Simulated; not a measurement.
# What YbSn (P4/mmm) distorts into, part 2 of 3

Which phase does YbSn (P4/mmm) fall into along its unstable mode, and how much energy does it gain?

DFT PBEsol, scalar-relativistic, plane waves, PAW.

So far, highest frequency on the path or at a solved wavevector (cm⁻¹): step 2 (the dispersion) 139. Also lowest frequency on the path (cm⁻¹): step 2 -16.6.

### Step 3. The mode frozen in, largest atomic shift 0 Å

The mode followed lies at q = (0, -0.5, -0.5) with frequency 16.6i cm⁻¹, the softest among the wavevectors solved. At small amplitude the distorted cell has space group no. 65 by a symmetry search on the positions. The undistorted cell that holds it gives the zero of energy on the same k mesh.

System of this step: YbSn. It takes space group P4/mmm (No. 123, tetragonal). Conventional cell: a = 3.387 Å, b = 3.387 Å, c = 4.380 Å, α = 90.00°, β = 90.00°, γ = 90.00°. Nearest to Yb lie 8 Sn at 3.25 Å and 4 Yb at 3.39 Å. Nearest to Sn lie 8 Yb at 3.25 Å and 4 Sn at 3.39 Å. Farther neighbours are not listed.

Input file input.yaml:

```yaml
crystal:
  lattice:
    - [-3.3869774034, 0.0, 0.0]
    - [0.0, -3.3869774034, -4.3800751451]
    - [0.0, -3.3869774034, 4.3800751451]
  atoms:
    - { symbol: Yb, position: [0.5, 1.0, 0.5] }
    - { symbol: Yb, position: [0.5, 0.5, 0.0] }
    - { symbol: Sn, position: [1.0, 0.5, 0.5] }
    - { symbol: Sn, position: [1.0, 1.0, 1.0] }
kpoints:
  mp_grid: { grid: [12, 8, 8] }
hamiltonian:
  xc: pbesol
scf:
  occupations: { method: methfessel_paxton, width: 0.2 }
output:
  forces: true
  stress: true
  eigenvalues: true
```

Command:

```console
> dft run input.yaml --threads 4 --pin off --max-ram 14336MiB --backend cpu --events-out ev --progress --plain --runs-dir out
```

Numbers of over 12 decimals in the logs are rounded to 6 here.

Log:

```text
[...]
Crystal: 4 atoms, lattice volume = 100.493 Å³
Basis set: ecut = 420 eV, 1999 PW (Γ), exchange–correlation on 48×80×80 points (8 copies of the dense FFT grid, shifted against one another)
Bands: 46, of which v1, the nominal top of the filled ones, is band 38 counted from 1 (37 counted from 0)
Symmetry: 16 space group operations
[...]
k-points: 147 of 768
[...]
k-point 0: bands = [... 34 lower, 13.4792, 13.5172, 13.5562, 13.5877, 13.8641, 14.3889, 17.4431, 17.4435, ... 4 higher]
  k-point 1: bands = [... 34 lower, 13.5159, 13.5308, 13.5840, 13.6404, 14.0762, 14.3458, 16.9099, 17.2712, ... 4 higher]
  k-point 2: bands = [... 34 lower, 13.5117, 13.5341, 13.5735, 14.0470, 14.2870, 14.5526, 16.4851, 16.9897, ... 4 higher]
  k-point 146: bands = [... 34 lower, 13.5446, 13.5564, 13.5879, 13.6172, 13.6173, 14.0623, 15.6306, 15.6319, ... 4 higher]
[key lines of the parts left out:]
SCF converged after 13 iterations
Free energy (F): -39255.283312 eV
Fermi energy:    13.711660 eV
P = ⅓ Tr σ = -0.0093 GPa (-0.093 kbar)
```

Wall time 14 s (4 threads of Arm Neoverse V1, shared host); peak memory 0.74 GiB; 56 s of CPU time.

This step gave:

```
pressure                         : -0.009312 GPa
energy from the undistorted cell : 0 meV/atom
```

The run ends at a pressure of -0.01 GPa.

### Step 4. The mode frozen in, largest atomic shift 0.08 Å

The atoms are moved along the unstable eigenvector, the largest shift by 0.08 Å, with the cell fixed.

input.yaml, the sections that differ from step 3:

```yaml
crystal:
  lattice:
    - [-3.3869774034, 0.0, 0.0]
    - [0.0, -3.3869774034, -4.3800751451]
    - [0.0, -3.3869774034, 4.3800751451]
  atoms:
    - { symbol: Yb, position: [0.5, 0.9917787436, 0.5082212564] }
    - { symbol: Yb, position: [0.5, 0.5082212564, -0.0082212564] }
    - { symbol: Sn, position: [1.0, 0.48819006, 0.48819006] }
    - { symbol: Sn, position: [1.0, 1.01180994, 1.01180994] }
# kpoints, hamiltonian, scf, output: as in step 3
```

Log:

```text
[...]
Crystal: 4 atoms, lattice volume = 100.493 Å³
Basis set: ecut = 420 eV, 1999 PW (Γ), exchange–correlation on 48×80×80 points (8 copies of the dense FFT grid, shifted against one another)
Bands: 46, of which v1, the nominal top of the filled ones, is band 38 counted from 1 (37 counted from 0)
Symmetry: 8 space group operations
[...]
k-points: 147 of 768
[...]
k-point 0: bands = [... 34 lower, 13.4817, 13.5200, 13.5570, 13.5899, 13.8612, 14.3944, 17.4221, 17.4838, ... 4 higher]
  k-point 1: bands = [... 34 lower, 13.5187, 13.5316, 13.5862, 13.6320, 14.0841, 14.3512, 16.9379, 17.2495, ... 4 higher]
  k-point 2: bands = [... 34 lower, 13.5146, 13.5368, 13.5759, 14.0454, 14.2706, 14.5621, 16.4999, 16.9560, ... 4 higher]
  k-point 146: bands = [... 34 lower, 13.5475, 13.5571, 13.5890, 13.6165, 13.6202, 14.0694, 15.6621, 15.6725, ... 4 higher]
[key lines of the parts left out:]
SCF converged after 13 iterations
Free energy (F): -39255.284237 eV
Fermi energy:    13.714318 eV
P = ⅓ Tr σ = 0.0224 GPa (0.224 kbar)
```

Elapsed: 15 s, on 4 threads; peak memory 0.74 GiB.

Numbers from this step:

- pressure: 0.02238 GPa
- energy from the undistorted cell: -0.185 meV/atom

The energy, extrapolated to zero smearing, is -0.18 meV/atom against the undistorted cell.

The run ends at a pressure of 0.02 GPa, with forces up to 0.012 eV/Å.

### Step 5. Energy along the mode, all amplitudes (two of the runs are shown above)

An imaginary frequency means negative curvature, so the energy should fall and then rise again as anharmonic terms take over.

Numbers from this step:

```yaml
depth_at_the_lowest_point_sampled: 0.185 meV/atom
largest_atomic_shift_at_that_point: 0.08 Å
```

Table of energy from the parent by largest atomic shift:

| largest atomic shift (Å) | energy from the parent (meV/atom) |
| --- | --- |
| 0.0000 | 0 |
| 0.0400 | -0.073 |
| 0.0800 | -0.185 |
| 0.1400 | 0.369 |
| 0.2200 | 6.47 |

Displacement at unit largest shift by atom:

| atom | x (Å) | y (Å) | z (Å) | size |
| --- | --- | --- | --- | --- |
| Yb1 | 0.00 | 0.00 | 0.90 | 0.90 |
| Yb2 | 0.00 | 0.00 | -0.90 | 0.90 |
| Sn3 | 0.00 | 1.00 | 0.00 | 1.00 |
| Sn4 | 0.00 | -1.00 | 0.00 | 1.00 |

The lowest of the steps tried is at 0.08 Å, 0.185 meV/atom below the parent; the bottom of the well need not coincide with a step.

### Step 6. Relaxation from the frozen mode

Starting from the lowest point found, all atoms and the cell are let go, so that strain and other modes of the same symmetry can join in.

input.yaml, as its differences from that of step 4:

```diff
@@ -20 +20,10 @@
   eigenvalues: true
+  write_density: true
+  write_potential: true
+  elf: true
+  volumetric_format: npy
+relax:
+  adjacent_minimum: "off"
+  f_tol: 0.002
+  max_steps: 120
+  cell: { stress_tol: 0.03 }
```

Log:

```text
[...]
Crystal: 4 atoms, lattice volume = 100.493 Å³
Basis set: ecut = 420 eV, 1999 PW (Γ), exchange–correlation on 48×80×80 points (8 copies of the dense FFT grid, shifted against one another)
Bands: 46, of which v1, the nominal top of the filled ones, is band 38 counted from 1 (37 counted from 0)
Symmetry: 8 space group operations
[...]
k-points: 147 of 768
[...]
SCF iter   1: F=—  HF=-39255.363865 eV  |F-HF|=—  |Δ(HF+E_count)|=         —  Δρ=2.03e-2  dr2=4.11e-1  ethr=3.10e-3  ⟨swp⟩=7.7  Hψ=28204  notcnv=0
[...]
SCF iter  13: F=-39255.284237 eV  HF=-39255.284237 eV  |F-HF|=1.13e-8  |Δ(HF+E_count)|=   5.13e-8  S|Δr|=    0.00e0  Δρ=2.49e-6  dr2=8.43e-9  ethr=1.32e-10  ⟨swp⟩=16.6  Hψ=63148  notcnv=0
SCF 1 converged in 13 iterations: F = -39255.284237 eV  dr2 = 8.43e-9
[...]
relax step   1: F+E_penalty+E_count = -39255.28423729 eV  Δ(F+E_penalty+E_count) = +0.000e0 eV  max|allowed force component| = 1.204e-2 eV/Å  Δτ_max = 0.0000 Å  P = +0.022 GPa  Ω = 100.493 Å³  (13 SCF iters, dr2 threshold 1.00e-7 eV, accepted)
Crystal: 4 atoms, lattice volume = 100.528 Å³
Basis set: ecut = 420 eV, 1991 PW (Γ), exchange–correlation on 48×80×80 points (8 copies of the dense FFT grid, shifted against one another)
[...]
SCF iter   7: F=-39255.284925 eV  HF=-39255.284925 eV  |F-HF|=4.38e-8  |Δ(HF+E_count)|=   1.66e-7  S|Δr|=    0.00e0  Δρ=7.52e-6  dr2=7.43e-8  ethr=3.04e-10  ⟨swp⟩=13.0  Hψ=66768  notcnv=0
SCF 2 converged in 7 iterations: F = -39255.284925 eV  dr2 = 7.43e-8
  Residual-converged pass: ⟨swp⟩=1.0  Hψ=7352  notcnv=0  max |occ|·‖R‖ = 7.1e-9 eV (tolerance 1.0e-8 eV)  dr2=7.43e-8  dr2_onsite=8.58e-9  max |Δocc| = 8.5e-11
relax step   2: F+E_penalty+E_count = -39255.28492487 eV  Δ(F+E_penalty+E_count) = -6.876e-4 eV  max|allowed force component| = 1.667e-2 eV/Å  Δτ_max = 0.0049 Å  P = +0.025 GPa  Ω = 100.528 Å³  energy of the carried Pulay correction = -9.796e-6 eV  (7 SCF iters, dr2 threshold 2.31e-7 eV, accepted)
Crystal: 4 atoms, lattice volume = 100.591 Å³
[...]
SCF iter   8: F=-39255.285116 eV  HF=-39255.285116 eV  |F-HF|=1.89e-9  |Δ(HF+E_count)|=   1.49e-8  S|Δr|=    0.00e0  Δρ=2.00e-6  dr2=3.70e-9  ethr=2.51e-11  ⟨swp⟩=9.3  Hψ=60569  notcnv=0
SCF 3 converged in 8 iterations: F = -39255.285116 eV  dr2 = 3.70e-9
relax step   3: F+E_penalty+E_count = -39255.28511582 eV  Δ(F+E_penalty+E_count) = -1.910e-4 eV  max|allowed force component| = 7.804e-3 eV/Å  Δτ_max = 0.0064 Å  P = +0.006 GPa  Ω = 100.591 Å³  energy of the carried Pulay correction = -2.724e-5 eV  (8 SCF iters, dr2 threshold 1.90e-8 eV, accepted)
[... from here on, the SCF cycles and remarks between the steps are left out ...]
relax step   4: F+E_penalty+E_count = -39255.28534545 eV  Δ(F+E_penalty+E_count) = -2.296e-4 eV  max|allowed force component| = 7.703e-3 eV/Å  Δτ_max = 0.0088 Å  P = +0.017 GPa  Ω = 100.589 Å³  energy of the carried Pulay correction = -2.651e-5 eV  (8 SCF iters, dr2 threshold 3.81e-9 eV, accepted)
relax step   5: F+E_penalty+E_count = -39255.28340966 eV  Δ(F+E_penalty+E_count) = +1.936e-3 eV  max|allowed force component| = 5.803e-2 eV/Å  Δτ_max = 0.0777 Å  P = -0.057 GPa  Ω = 100.991 Å³  energy of the carried Pulay correction = -1.375e-4 eV  (13 SCF iters, dr2 threshold 3.71e-9 eV, rejected (line search))
relax step   6: F+E_penalty+E_count = -39255.28569426 eV  Δ(F+E_penalty+E_count) = -3.488e-4 eV  max|allowed force component| = 2.660e-3 eV/Å  Δτ_max = 0.0205 Å  P = -0.002 GPa  Ω = 100.682 Å³  energy of the carried Pulay correction = -5.221e-5 eV  (16 SCF iters, accepted)
relax step   7: F+E_penalty+E_count = -39255.28571979 eV  Δ(F+E_penalty+E_count) = -2.553e-5 eV  max|allowed force component| = 5.004e-3 eV/Å  Δτ_max = 0.0154 Å  P = +0.016 GPa  Ω = 100.696 Å³  energy of the carried Pulay correction = -5.611e-5 eV  (11 SCF iters, dr2 threshold 4.42e-10 eV, accepted)
relax step   8: F+E_penalty+E_count = -39255.28573736 eV  Δ(F+E_penalty+E_count) = -1.757e-5 eV  max|allowed force component| = 4.683e-4 eV/Å  Δτ_max = 0.0044 Å  P = -0.000 GPa  Ω = 100.715 Å³  energy of the carried Pulay correction = -6.131e-5 eV  (9 SCF iters, dr2 threshold 1.57e-9 eV, accepted)
relax step   9: F+E_penalty+E_count = -39255.28574047 eV  Δ(F+E_penalty+E_count) = -3.109e-6 eV  max|allowed force component| = 3.118e-3 eV/Å  Δτ_max = 0.0025 Å  P = +0.005 GPa  Ω = 100.699 Å³  energy of the carried Pulay correction = -5.713e-5 eV  (10 SCF iters, rejected (line search))
relax step  10: F+E_penalty+E_count = -39255.28574011 eV  Δ(F+E_penalty+E_count) = -2.752e-6 eV  max|allowed force component| = 4.214e-4 eV/Å  Δτ_max = 0.0012 Å  P = +0.001 GPa  Ω = 100.709 Å³  energy of the carried Pulay correction = -5.977e-5 eV  (11 SCF iters, accepted)
[...]
SCF iter   8: F=-39255.285808 eV  HF=-39255.285808 eV  |F-HF|=1.46e-11  |Δ(HF+E_count)|=  2.18e-11  S|Δr|=    0.00e0  Δρ=4.77e-8  dr2=1.51e-12  ethr=1.00e-12  ⟨swp⟩=7.2  Hψ=39447  notcnv=0
SCF 11 converged in 8 iterations: F = -39255.285808 eV  dr2 = 1.51e-12
relax step  11: F+E_penalty+E_count = -39255.28580807 eV  Δ(F+E_penalty+E_count) = -6.796e-5 eV  max|allowed force component| = 4.312e-4 eV/Å  Δτ_max = 0.0000 Å  P = +0.001 GPa  Ω = 100.709 Å³  stress off target by 1.36e-3 GPa  SCF on the basis re-selected at this cell (its energy is not comparable with the rows above)  (8 SCF iters)
basis re-selected at this cell: Δ(F+E_penalty+E_count) = -6.796e-5 eV, ΔP = -0.000 GPa vs the last step (what re-selecting the basis moved, of the pressure what is left beyond the Pulay correction that the steps carried, after the strain that the cell walked since its last selection, with what the two solves' SCF thresholds leave and, on support functions, any second-order correction that the steps lacked; it is no m [...]
SCF converged after 8 iterations
[...]
Free energy (F): -39255.285808 eV
[...]
Internal energy: -39255.519745 eV  (E = F + TS)
E sigma→0 (E₀):  -39255.344292 eV
Entropy (-TS):   0.233937 eV (58.484 meV/atom)
Fermi energy:    13.677391 eV
[...]
--- Forces (eV/Å), atoms counted from 1 ---
  atom   1  Yb     0.00000000     0.00000000    -0.00043121
  atom   2  Yb     0.00000000     0.00000000     0.00043121
  atom   3  Sn     0.00000000     0.00027817     0.00000000
  atom   4  Sn     0.00000000    -0.00027817     0.00000000
  max |Σ_I F_I| component: 0.00e0 eV/Å
--- Stress (GPa, compression-positive) ---
        0.001361       0.000000       0.000000
        0.000000       0.001094       0.000000
        0.000000       0.000000      -0.000743
  P = ⅓ Tr σ = 0.0006 GPa (0.006 kbar)
--- Band table (eV; the first three rows and the last of 147) ---
  k-point 0: bands = [... 34 lower, 13.4478, 13.4841, 13.5152, 13.5515, 13.8471, 14.3605, 17.2982, 17.4117, ... 4 higher]
  k-point 1: bands = [... 34 lower, 13.4827, 13.4861, 13.5482, 13.5676, 14.0997, 14.3018, 16.7906, 17.2346, ... 4 higher]
  k-point 2: bands = [... 34 lower, 13.4788, 13.4969, 13.5388, 13.9508, 14.1844, 14.5650, 16.4284, 16.9220, ... 4 higher]
  k-point 146: bands = [... 34 lower, 13.5117, 13.5180, 13.5494, 13.5730, 13.5808, 14.0133, 15.7141, 15.7480, ... 4 higher]
--- Relaxed structure (10 steps of the walk, 8 accepted, 1 SCFs on fresh bases) ---
  F+E_penalty+E_count = -39255.28580807 eV   max|allowed force component| = 4.312e-4 eV/Å   (the final SCF, on the basis selected at the relaxed cell)
  cell:  # Å, volume = 100.7090 Å³
    - [-3.381868, 0.0, 0.0]
    - [0.0, -3.420527, -4.353000]
    - [0.0, -3.420527, 4.353000]
  atoms:
    - { symbol: Yb, position: [0.5, 0.986332, 0.513668] }
    - { symbol: Yb, position: [0.5, 0.513668, -0.013668] }
    - { symbol: Sn, position: [1.0, 0.481348, 0.481348] }
    - { symbol: Sn, position: [1.0, 1.018652, 1.018652] }
```

Wall time 3 min (4 threads); peak memory 0.8 GiB; 12 min of CPU time.

The steps of the relaxation:

| step | energy less that of the first step (eV) | largest force component (eV/Å) | pressure (GPa) | volume (Å³) |
| --- | --- | --- | --- | --- |
| 1 | 0.0000 | 0.0120 | 0.02 | 100.49 |
| 2 | -0.0007 | 0.0167 | 0.02 | 100.53 |
| 3 | -0.0009 | 0.0078 | 0.01 | 100.59 |
| 4 | -0.0011 | 0.0077 | 0.02 | 100.59 |
| 5 | 0.0008 | 0.0580 | -0.06 | 100.99 |
| 6 | -0.0015 | 0.0027 | 0.00 | 100.68 |
| 7 | -0.0015 | 0.0050 | 0.02 | 100.70 |
| 8 | -0.0015 | 0.0005 | 0.00 | 100.71 |
| 9 | -0.0015 | 0.0031 | 0.00 | 100.70 |
| 10 | -0.0015 | 0.0004 | 0.00 | 100.71 |
| 11* | -0.0016 | 0.0004 | 0.00 | 100.71 |

Relaxation steps marked * repeat the geometry before them on a plane-wave basis chosen anew for their cell, so energy and pressure can jump there. Relaxation steps 5, 9 were tried and not accepted.

Forces are held to the 8 operations that the run works with; a distortion that breaks them can't arise in this run.

| conventional cell, symmetrised | before | after | change |
| --- | --- | --- | --- |
| a (Å) | 6.774 | 6.841 | +1.0 % |
| b (Å) | 8.760 | 8.706 | -0.6 % |
| c (Å) | 3.387 | 3.382 | -0.2 % |
| volume (Å³/atom) | 25.12 | 25.18 | +0.2 % |

The atoms that moved most (Å, as changes of fractional coordinates times the final cell):

| atom | dx | dy | dz | length |
| --- | --- | --- | --- | --- |
| Yb1 | 0.000 | 0.000 | 0.047 | 0.047 |
| Yb2 | 0.000 | 0.000 | -0.047 | 0.047 |
| Sn4 | 0.000 | -0.047 | 0.000 | 0.047 |
| Sn3 | 0.000 | 0.047 | 0.000 | 0.047 |

Final coordinates:

```xyz
4
Lattice="-3.3819 0.0000 0.0000 0.0000 -3.4205 -4.3530 0.0000 -3.4205 4.3530" Properties=species:S:1:pos:R:3 pbc="T T T"
Yb   -1.6909   -5.1308   -2.0575
Yb   -1.6909   -1.7103   -2.2955
Sn   -3.3819   -3.2929    0.0000
Sn   -3.3819   -6.9687    0.0000
```

This step gave:

```yaml
pressure: 5.71e-4 GPa
volume_per_atom: 25.18 Å³
```

ELF in the ab plane of the conventional cell at fractional z = 0.000, with atoms of Sn within 0.2 Å of it. It is the smooth field of the valence electrons, not physical close to the nuclei.

Ten even steps from '_' (0.00) to '@' (0.56), each cell a mean:
```
##++==..____==**##**##**++::____--++##
%%##++==::--++####**####**==----++**##
##%%##******%%@@##++**%%%%##****##%%%%
++##@@@@@@@@@@%%++--==**@@@@@@@@@@%%**
--==**%%@@@@##++::..::--**%%@@@@##++--
..::==++****++--......::==******==::..
..::==**####**==::::::--**######++::..
::--**@@@@@@@@%%++====##@@@@@@@@##++::
==**@@@@%%%%%%@@%%####@@%%%%%%%%@@##++
**%%%%**++++++**%%%%%%##**++++**##%%**
**##**==::..::++**####++==....--**####
**##++--____..==++##**++::____..++****
**##**==____..==**##**++--____::++**##
**####++----==++##%%##**++----==**%%##
++##@@%%******%%%%##%%%%##****##%%%%**
--++%%@@@@@@@@@@##++**%%@@@@@@@@@@**==
..::++##@@@@%%**==----++##@@@@%%**--::
..::--++****++--::....--++******==::..
::--++**####**--::....::++######**--::
==++%%@@@@@@@@**--::::++%%@@@@@@@@##==
##%%@@%%%%%%@@@@**==++%%@@%%%%%%%%%%##
%%%%**++++++**%%##****%%##**++++**##%%
##**++::..::++**##**####++--....==++##
##++==______--++##**##**++..____::++**
```
Columns run along a (6.8 Å), rows up along b (8.7 Å), edges of the conventional cell, whose origin can differ from the input's. Atoms in or near the plane, at fractional coordinates: Sn at (0.23, 0.00), Sn at (0.73, 0.50), Sn at (0.27, 0.50), Sn at (0.77, 0.00).

Valence density in the ab plane of the conventional cell at fractional z = 0.000, with atoms of Sn within 0.2 Å of it. It is the smooth field of the valence electrons, not physical close to the nuclei.

Ten steps, logarithmic in the rise over the least value, from '_' (0 e/Å³) to '@' (14 e/Å³), each cell a mean:
```
..::==%%@@%%++::..____..==##@@%%**--..
....--++**++--::______..::++****==::..
__....::----::..________..::----::..__
______........____________........____
______________________________________
______________________________________
______________________________________
______________________________________
______..::::....______....::::....____
____..::====--::..__....--====--::..__
__..::==##%%**==......::++##%%**--..__
__..--**@@@@%%++::....--##@@@@##==..__
__..::++%%@@##==::....--**%%@@##==..__
____::==****++--......::==****++::..__
____..::----::....____..::----::..____
______........__________........______
______________________________________
______________________________________
______________________________________
______________________________________
____....::::..__________....::::....__
__..::--====::..______..::--====--....
..::==**%%##==::..____..--**%%##++::..
..::++%%@@@@**::..____..==##@@@@**--..
```
Columns run along a (6.8 Å), rows up along b (8.7 Å), edges of the conventional cell, whose origin can differ from the input's. Atoms in or near the plane, at fractional coordinates: Sn at (0.23, 0.00), Sn at (0.73, 0.50), Sn at (0.27, 0.50), Sn at (0.77, 0.00).

Electrostatic potential energy in the ab plane of the conventional cell at fractional z = 0.000, with atoms of Sn within 0.2 Å of it. With pseudopotentials it is smooth inside the atoms' cores, unlike the true potential.

Ten even steps from '0' (-3 eV) to '9' (41 eV), each cell a mean:
```
3205970134420498103
3300200234431021023
4321012334433100233
3333333333333333333
3344444333334444433
3344444333334444433
3334444433334444433
3334444433334444433
3333222334433223333
4331000134320000234
4310462023310451034
4301996013303995024
4310795023301893024
4320120033310110134
4332101234332001334
3333333333333333333
3334444433334444433
3334444333334444433
3344444333334444433
3344444333334444433
4332223333333322334
4310001334432000023
3202630134430154013
3107981134320599203
```
Columns run along a (6.8 Å; values clipped at the 3rd and 97th percentile), rows up along b (8.7 Å), edges of the conventional cell, whose origin can differ from the input's. Atoms in or near the plane, at fractional coordinates: Sn at (0.23, 0.00), Sn at (0.73, 0.50), Sn at (0.27, 0.50), Sn at (0.77, 0.00).

The distorted start has space group Cmmm; the relaxation ends in Cmmm.

(Continued in part 3 of 3.)

[Logs are printed without paths, hosts, clocks, repeated set-up lines and the standing remarks that a program may print on its own settings, such as how far it seeks lower states.]

[Hosts, paths, dates, database ids (printed as entryN), source tags and the programs' standing remarks are cut or masked in the printed files.]
